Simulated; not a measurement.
**Al on Au(100), two layers, both faces: core shifts and d bands**

How do strain and neighbours shift the levels in Al on Au(100), two layers, both faces? Spin–orbit coupling is left out of the bands throughout.

Program: an electronic-structure code. Level of theory: DFT, PBE, plane-wave PAW, default files, scalar-relativistic. Results are calculated unless marked as measured.

### 1. Starting point

The cell holds 5 atoms: 5 Au. Its edges and angles: a = 2.942 Å, b = 2.942 Å, c = 22.320 Å, α = 90.0°, β = 90.0°, γ = 90.0°. It derives from Au. Vacuum lies along c.

### 2. The clean face

The clean face is the reference for what the added atoms change.

input.yaml reads:

```yaml
crystal:
  lattice:
    - [2.9415642097, 0.0, 0.0]
    - [0.0, 2.9415642097, 0.0]
    - [0.0, 0.0, 22.32]
  atoms:
    - { symbol: Au, position: [0.0, 0.0, 0.686379928] }
    - { symbol: Au, position: [0.5, 0.5, 0.593189964] }
    - { symbol: Au, position: [0.0, 0.0, 0.5] }
    - { symbol: Au, position: [0.5, 0.5, 0.406810036] }
    - { symbol: Au, position: [0.0, 0.0, 0.313620072] }
kpoints:
  mp_grid: { grid: [14, 14, 1] }
scf:
  occupations: { method: fermi_dirac, width: 0.05 }
  n_extra_bands: 12
hamiltonian:
  xc: pbe
  pseudopotentials: { kind: paw }
output:
  forces: true
  write_potential: true
  volumetric_format: []
  dos:
    projected: true
    de: 0.05
    e_range: [-30, 12]
    method: { smearing: { sigma: 0.1, scheme: gaussian } }
relax:
  f_tol: 0.03
  max_steps: 50
  constraints: [{ sites: [2] }]
```

Run with:

```
$ dft run input.yaml --threads 4 --pin off --max-ram 14336MiB --backend cpu --events-out ev --progress --plain --runs-dir out
```

Numbers of over 12 decimals in the logs are rounded to 6 here.

What it wrote:

```text
scf.n_extra_bands = 12 over 48 filled bands (N_el = 95.0): the run solves 60 bands
Engine: dft, aarch64-unknown-linux-gnu
Pseudopotentials: kind: paw
Pseudopotential: Au, paw, valence charge 19, recommended cutoff 420 eV (normal), Au.paw
Functional definition: PBE
  parameter kappa = 0.804
  parameter beta = 0.066725
  exchange = pbe_x(kappa = kappa, mu = beta*pi^2/3)
  correlation = pbe_c(beta = beta)
Crystal: 5 atoms, lattice volume = 193.130 Å³
Basis set: ecut = 420 eV, 3703 PW (Γ), exchange–correlation on 40×40×300 points (8 copies of the dense FFT grid, shifted against one another)
Bands: 60, of which v1, the nominal top of the filled ones, is band 48 counted from 1 (47 counted from 0)
Symmetry: 16 space group operations
Space group: P4/mmm (ITA 123), of the structure as read, at distance tolerance 5.8e-5 Å
k-points: 36 of 196
Non-local potential: Au, projectors of the file, l = 0: 3, l = 1: 2, l = 2: 2, l = 3: 1
PAW form: soft (Blöchl's): semilocal exchange-correlation on the pseudo side does not see the compensation charge
PAW one-centre angular grid: Au, 590 points (default); XC on 64 Gauss nodes
Initial density: superposition of atomic densities (neutral atoms: chi_scale 0, normalization atom), corrected by the library's trained network
Initial wavefunctions: pseudopotential atomic-orbital guess
Functional: x = pbe(κ = 0.804, μ = 0.219515), c = pbe(β = 0.066725)
SCF iter   1: F=—  HF=-65745.702187 eV  |F-HF|=—  |Δ(HF+E_count)|=         —  Δρ=3.40e-3  dr2=3.77e-1  ethr=1.77e-3  ⟨swp⟩=7.2  Hψ=9075  notcnv=0  defer=67
preconditioner: auto → LDOS  [metal: Δε(μ)=0.034 eV  Ē_g=9.687 eV  σ=0.050 eV  W_gap=0.17  n_scr=52 (ndim 8)  ℏωp=19.8 eV  f_vac=0.486  D(μ)=1.90/eV (n_scr^D=8)  β→1.0]
SCF iter   2: F=—  HF=-65745.683516 eV  |F-HF|=—  |Δ(HF+E_count)|=   1.87e-2  Δρ=1.90e-3  dr2=1.57e-2  ethr=3.97e-4  ⟨swp⟩=2.4  Hψ=2766  notcnv=0  defer=199
SCF iter   3: F=—  HF=-65745.682310 eV  |F-HF|=—  |Δ(HF+E_count)|=   1.21e-3  Δρ=1.08e-3  dr2=5.88e-3  ethr=1.65e-5  ⟨swp⟩=2.3  Hψ=3637  notcnv=0  defer=202
SCF iter   4: F=—  HF=-65745.681199 eV  |F-HF|=—  |Δ(HF+E_count)|=   1.11e-3  Δρ=1.96e-4  dr2=2.37e-4  ethr=6.19e-6  ⟨swp⟩=2.0  Hψ=2994  notcnv=0  defer=202
iter 5 did not close the SCF: its close was put off for the readings that it lacked (scf_convergence_deferred on its scf_iter line)
SCF iter   5: F=-65745.681156 eV  HF=-65745.681169 eV  |F-HF|=1.29e-5  |Δ(HF+E_count)|=   3.05e-5  Δρ=5.79e-5  dr2=1.58e-5  ethr=2.49e-7  ⟨swp⟩=2.0  Hψ=2980  notcnv=0  defer=202
SCF iter   6: F=-65745.681168 eV  HF=-65745.681168 eV  |F-HF|=1.20e-7  |Δ(HF+E_count)|=   8.89e-7  Δρ=1.51e-5  dr2=8.42e-7  ethr=1.66e-8  ⟨swp⟩=17.2  Hψ=20553  notcnv=0
SCF 1 converged in 6 iterations: F = -65745.681168 eV  dr2 = 8.42e-7
  greatest PAW one-centre occupation: 1.000 electrons in one spin orbital (limit 2), on the Au atom at site 2 (counted from 0), in its partial waves of l = 0
relax step   1: F+E_penalty+E_count = -65745.68116774 eV  Δ(F+E_penalty+E_count) = +0.000e0 eV  max|allowed force component| = 1.369e-1 eV/Å  Δτ_max = 0.0000 Å  (6 SCF iters, dr2 threshold 2.25e-5 eV, accepted)
Initial density: handed on by an earlier stage of this run
Initial wavefunctions: those handed on with the density
iter 1 solved again at ethr=1.52e-5 eV; its pass at ethr=3.10e-3 eV (dr2=1.44e-2 eV) is discarded
SCF iter   1: F=—  HF=-65745.688669 eV  |F-HF|=—  |Δ(HF+E_count)|=         —  Δρ=3.04e-3  dr2=1.65e-2  ethr=1.52e-5  ⟨swp⟩=2.3  Hψ=8219  notcnv=0  defer=203
preconditioner: auto → LDOS  [metal: Δε(μ)=0.039 eV  Ē_g=9.869 eV  σ=0.050 eV  W_gap=0.19  n_scr=52 (ndim 8)  ℏωp=19.8 eV  f_vac=0.494  D(μ)=1.86/eV (n_scr^D=8)  β→1.0]
SCF iter   2: F=—  HF=-65745.690433 eV  |F-HF|=—  |Δ(HF+E_count)|=   1.76e-3  Δρ=2.52e-3  dr2=3.04e-2  ethr=1.52e-5  ⟨swp⟩=2.7  Hψ=3531  notcnv=0  defer=203
SCF iter   3: F=—  HF=-65745.684286 eV  |F-HF|=—  |Δ(HF+E_count)|=   6.15e-3  Δρ=3.94e-4  dr2=4.13e-4  ethr=1.52e-5  ⟨swp⟩=2.1  Hψ=3302  notcnv=0  defer=203
SCF iter   4: F=—  HF=-65745.684117 eV  |F-HF|=—  |Δ(HF+E_count)|=   1.69e-4  Δρ=1.48e-4  dr2=8.68e-5  ethr=4.35e-7  ⟨swp⟩=2.9  Hψ=3369  notcnv=0  defer=203
SCF iter   5: F=—  HF=-65745.684101 eV  |F-HF|=—  |Δ(HF+E_count)|=   1.65e-5  Δρ=4.35e-5  dr2=5.03e-6  ethr=9.14e-8  ⟨swp⟩=2.0  Hψ=2927  notcnv=0  defer=203
SCF iter   6: F=-65745.684100 eV  HF=-65745.684100 eV  |F-HF|=2.06e-8  |Δ(HF+E_count)|=   1.02e-6  Δρ=9.46e-6  dr2=2.86e-7  ethr=1.23e-9  ⟨swp⟩=17.3  Hψ=18494  notcnv=0
SCF 2 converged in 6 iterations: F = -65745.684100 eV  dr2 = 2.86e-7
relax step   2: F+E_penalty+E_count = -65745.68409968 eV  Δ(F+E_penalty+E_count) = -2.932e-3 eV  max|allowed force component| = 9.246e-2 eV/Å  Δτ_max = 0.0851 Å  (6 SCF iters, dr2 threshold 1.17e-6 eV, accepted)
SCF iter   1: F=—  HF=-65745.688025 eV  |F-HF|=—  |Δ(HF+E_count)|=         —  Δρ=1.42e-3  dr2=3.83e-3  ethr=3.78e-5  ⟨swp⟩=4.1  Hψ=5292  notcnv=0  defer=204
preconditioner: auto → LDOS  [metal: Δε(μ)=0.066 eV  Ē_g=9.837 eV  σ=0.050 eV  W_gap=0.29  n_scr=52 (ndim 8)  ℏωp=19.8 eV  f_vac=0.492  D(μ)=1.82/eV (n_scr^D=8)  β→1.0]
SCF iter   2: F=—  HF=-65745.688439 eV  |F-HF|=—  |Δ(HF+E_count)|=   4.15e-4  Δρ=1.13e-3  dr2=6.78e-3  ethr=4.04e-6  ⟨swp⟩=2.5  Hψ=4058  notcnv=0  defer=204
SCF iter   3: F=—  HF=-65745.687147 eV  |F-HF|=—  |Δ(HF+E_count)|=   1.29e-3  Δρ=2.04e-4  dr2=9.44e-5  ethr=4.04e-6  ⟨swp⟩=2.0  Hψ=3122  notcnv=0  defer=204
SCF iter   4: F=—  HF=-65745.686995 eV  |F-HF|=—  |Δ(HF+E_count)|=   1.52e-4  Δρ=7.35e-5  dr2=2.28e-5  ethr=9.94e-8  ⟨swp⟩=3.2  Hψ=3960  notcnv=0  defer=204
SCF iter   5: F=—  HF=-65745.686991 eV  |F-HF|=—  |Δ(HF+E_count)|=   3.23e-6  Δρ=3.95e-5  dr2=4.66e-6  ethr=2.40e-8  ⟨swp⟩=2.2  Hψ=2741  notcnv=0  defer=204
SCF iter   6: F=—  HF=-65745.686991 eV  |F-HF|=—  |Δ(HF+E_count)|=   7.16e-7  Δρ=8.26e-6  dr2=3.26e-7  ethr=4.91e-9  ⟨swp⟩=2.1  Hψ=2784  notcnv=0  defer=204
SCF iter   7: F=-65745.686991 eV  HF=-65745.686991 eV  |F-HF|=3.99e-9  |Δ(HF+E_count)|=   6.62e-9  Δρ=1.10e-6  dr2=3.12e-9  ethr=1.05e-10  ⟨swp⟩=16.2  Hψ=17038  notcnv=0
SCF 3 converged in 7 iterations: F = -65745.686991 eV  dr2 = 3.12e-9
relax step   3: F+E_penalty+E_count = -65745.68699057 eV  Δ(F+E_penalty+E_count) = -2.891e-3 eV  max|allowed force component| = 5.401e-3 eV/Å  Δτ_max = 0.0384 Å  (7 SCF iters, accepted)
NSCF: frozen V_eff on 36 k-points
the band table was solved once a step of the walk had ended and its energy, with any forces and stress, was formed, with the checks that follow a solve (9994 applications of the Hamiltonian). They found nothing against the state; the energy, forces and stress were not computed again (output.eigenvalues in the input reference)
WARN: The output density's exchange-correlation potential varies sharply where the density is thin. Do not read a vacuum level from v_tot or v_xc, or from such a field of the output density. On a cell that repeats whose density bears no net charge and no dipole along the vacuum's axis use v_es (v_loc + v_h of the components); under efield.dipole_correction with no amplitude use v_es + v_field, which holds any externa [...]
SCF converged after 7 iterations
Free energy (F): -65745.686991 eV
Harris-Foulkes:  -65745.686991 eV  (|F-HF|=3.99e-9)
Internal energy: -65745.672557 eV  (E = F + TS)
E sigma→0 (E₀):  -65745.679774 eV
Entropy (-TS):   -0.014434 eV (-2.887 meV/atom)
Fermi energy:    6.201067 eV
--- Per-component energies (eV) ---
  E_band       = -2361.836640
  E_kinetic    = 3020.147888
  E_local      = -113081.122749  (includes V_loc(G=0)·N_el)
  E_nonlocal   = 372.680163
  E_hartree    = 55253.587354
  E_xc         = -1136.304554
  E_vxc        = -1370.846548  (∫ρ·V_xc dr)
  E_paw        = -48534.706519  (= ΣΔE_a)
  E_vpaw       = -1809.888076  (= ΣTr[D̂ρ^β])
  E_aug_tail   = 0.007034  (compensation charges beyond the density's cutoff)
  E_ewald      = 38360.038825
  E_smearing   = -0.014434  (= −TS)
  E_closure    = -0.000000  (closes the sum)
  Σ components = -65745.686991   (vs F -65745.686991, Δ=0.00e0)
--- Forces (eV/Å), atoms counted from 1 ---
  atom   1  Au     0.00000000     0.00000000    -0.00014976
  atom   2  Au     0.00000000     0.00000000    -0.00540136
  atom   3  Au     0.00000000     0.00000000     0.00000000
  atom   4  Au     0.00000000     0.00000000     0.00540136
  atom   5  Au     0.00000000     0.00000000     0.00014976
  max |Σ_I F_I| component: 6.51e-19 eV/Å
--- Band table (eV; the first three rows and the last of 36) ---
  k-point 0: bands = [... 44 lower, 4.0928, 4.3140, 4.3732, 4.5192, 4.5192, 6.3046, 7.7164, 10.9231, ... 8 higher]
  k-point 1: bands = [... 44 lower, 4.2088, 4.2389, 4.3230, 4.5397, 4.5737, 6.5287, 8.0165, 11.0012, ... 8 higher]
  k-point 2: bands = [... 44 lower, 4.1345, 4.1463, 4.3576, 4.5323, 4.9932, 7.0625, 8.7530, 11.2203, ... 8 higher]
  k-point 35: bands = [... 44 lower, 5.0161, 8.1828, 8.1828, 9.9797, 9.9797, 10.9188, 10.9277, 11.4114, ... 8 higher]
--- Relaxed structure (3 steps of the walk, 3 accepted, 0 SCFs on fresh bases) ---
  F+E_penalty+E_count = -65745.68699057 eV   max|allowed force component| = 5.401e-3 eV/Å
  atoms:
    - { symbol: Au, position: [0, 0.0, 0.684287] }
    - { symbol: Au, position: [0.5, 0.5, 0.592854] }
    - { symbol: Au, position: [0.0, 0.0, 0.500000] }
    - { symbol: Au, position: [0.5, 0.5, 0.407146] }
    - { symbol: Au, position: [0, 0, 0.315713] }
```

Wall time 14 s (4 threads of Arm Neoverse V2, shared host); peak memory 0.7 GiB; 53 s of CPU time.

The steps of the relaxation:

| step | energy less that of the first step (eV) | largest force component (eV/Å) |
| --- | --- | --- |
| 1 | 0.0000 | 0.1369 |
| 2 | -0.0029 | 0.0925 |
| 3 | -0.0058 | 0.0054 |

The run keeps the 16 symmetry operations that it works with, so distortions that break them were not tested.

The atoms that moved most (Å):

| atom | dx | dy | dz | length |
| --- | --- | --- | --- | --- |
| Au1 | 0.000 | 0.000 | -0.047 | 0.047 |
| Au5 | 0.000 | 0.000 | 0.047 | 0.047 |
| Au2 | 0.000 | 0.000 | -0.007 | 0.007 |
| Au4 | 0.000 | 0.000 | 0.007 | 0.007 |

Final coordinates:

```xyz
5
Lattice="2.9416 0.0000 0.0000 0.0000 2.9416 0.0000 0.0000 0.0000 22.3200" Properties=species:S:1:pos:R:3
Au    0.0000    0.0000   15.2733
Au    1.4708    1.4708   13.2325
Au    0.0000    0.0000   11.1600
Au    1.4708    1.4708    9.0875
Au    0.0000    0.0000    7.0467
```

Numbers from this step:

```
free energy                                    : -65745.6870 eV
energy at zero smearing                        : -65745.6798 eV
smearing term TS                               : 0.01443 eV
Fermi energy                                   : 6.201 eV
symmetry operations                            : 16
zero of energy                                 : Fermi level
share of occupied states in no projected shell : 0.0121 of the occupied states in the window
DOS at the Fermi level                         : 1.808 states/eV/cell
work function, upper face                      : 5.038 eV
work function, lower face                      : 5.038 eV
```

The planar mean, electrostatic potential oscillates, so the rows of the table below give means over windows of 2.08 Å about each position, cut where the curve ends. Its maxima inside the range that stand out by 2 % of the span (Å: eV): 8.0: -1.18, 10.1: -0.993, 12.2: -0.993, 14.3: -1.18. Its minima: 7.0: -13.1, 9.1: -13.5, 11.2: -13.5, 13.2: -13.5, 15.3: -13.1.

From the Fermi level. The planar mean, electrostatic potential by z; means over each step:

z (Å), planar mean, electrostatic potential (eV) and a bar from the least value:
```
     1.04        5.0 ##############################
     3.12        5.0 ##############################
     5.20        4.0 ############################
     7.28       -7.5 #
     9.36       -7.9 
    11.44       -7.9 
    13.52       -8.0 
    15.60       -6.4 ####
    17.68        4.8 ##############################
    19.76        5.0 ##############################
    21.84        5.0 ##############################
```

The spectra weight each projected shell by its atomic cross section (Dirac–Hartree–Slater) and angular factor, for unpolarised light with the analyser at 60° from the beam. Broadening, on top of any smearing of the DOS itself: a Gaussian of 0.35 eV and a Lorentzian of 0.05 eV plus 0.05 times the binding energy (full widths), Fermi edge at 300 K. Each atom is damped by exp[−depth/(λ cos θ)], θ = 0° from the normal, λ from the universal curve. Curves are cut 10 eV under the photon energy, above any shell that the free atom's threshold puts out of reach, or at the lower edge of the window: 10.7 eV at 21.2 eV, 10.7 eV at 60 eV, 10.7 eV at 150 eV, 10.7 eV at 1486.7 eV and 10.7 eV at 8047.8 eV. Dipole terms alone, which is rough above 3 keV; no background, satellites or final-state effects.

Share of each shell in the spectrum's area (%), by photon energy:

| shell | 21.2 eV | 60 eV | 150 eV | 1486.7 eV | 8047.8 eV |
| --- | --- | --- | --- | --- | --- |
| Au 6s | 0.3 | 0.1 | 2.3 | 1.3 | 4.1 |
| Au 5d | 99.6 | 99.9 | 97.6 | 98.7 | 95.7 |

At the Fermi level the DOS is 1.81 states/eV a cell.

(Part 1 of 4 ends here.)

[Logs are printed without paths, hosts, clocks, repeated set-up lines and the standing remarks that a program may print on its own settings, such as how far it seeks lower states.]

[Hosts, paths, dates, database ids (printed as entryN), source tags and the programs' standing remarks are cut or masked in the printed files.]

[Maps of the electrostatic potential energy from the program leave out the sawtooth potential of an applied field or a dipole correction, so their vacuum need not be flat; work functions include it.]
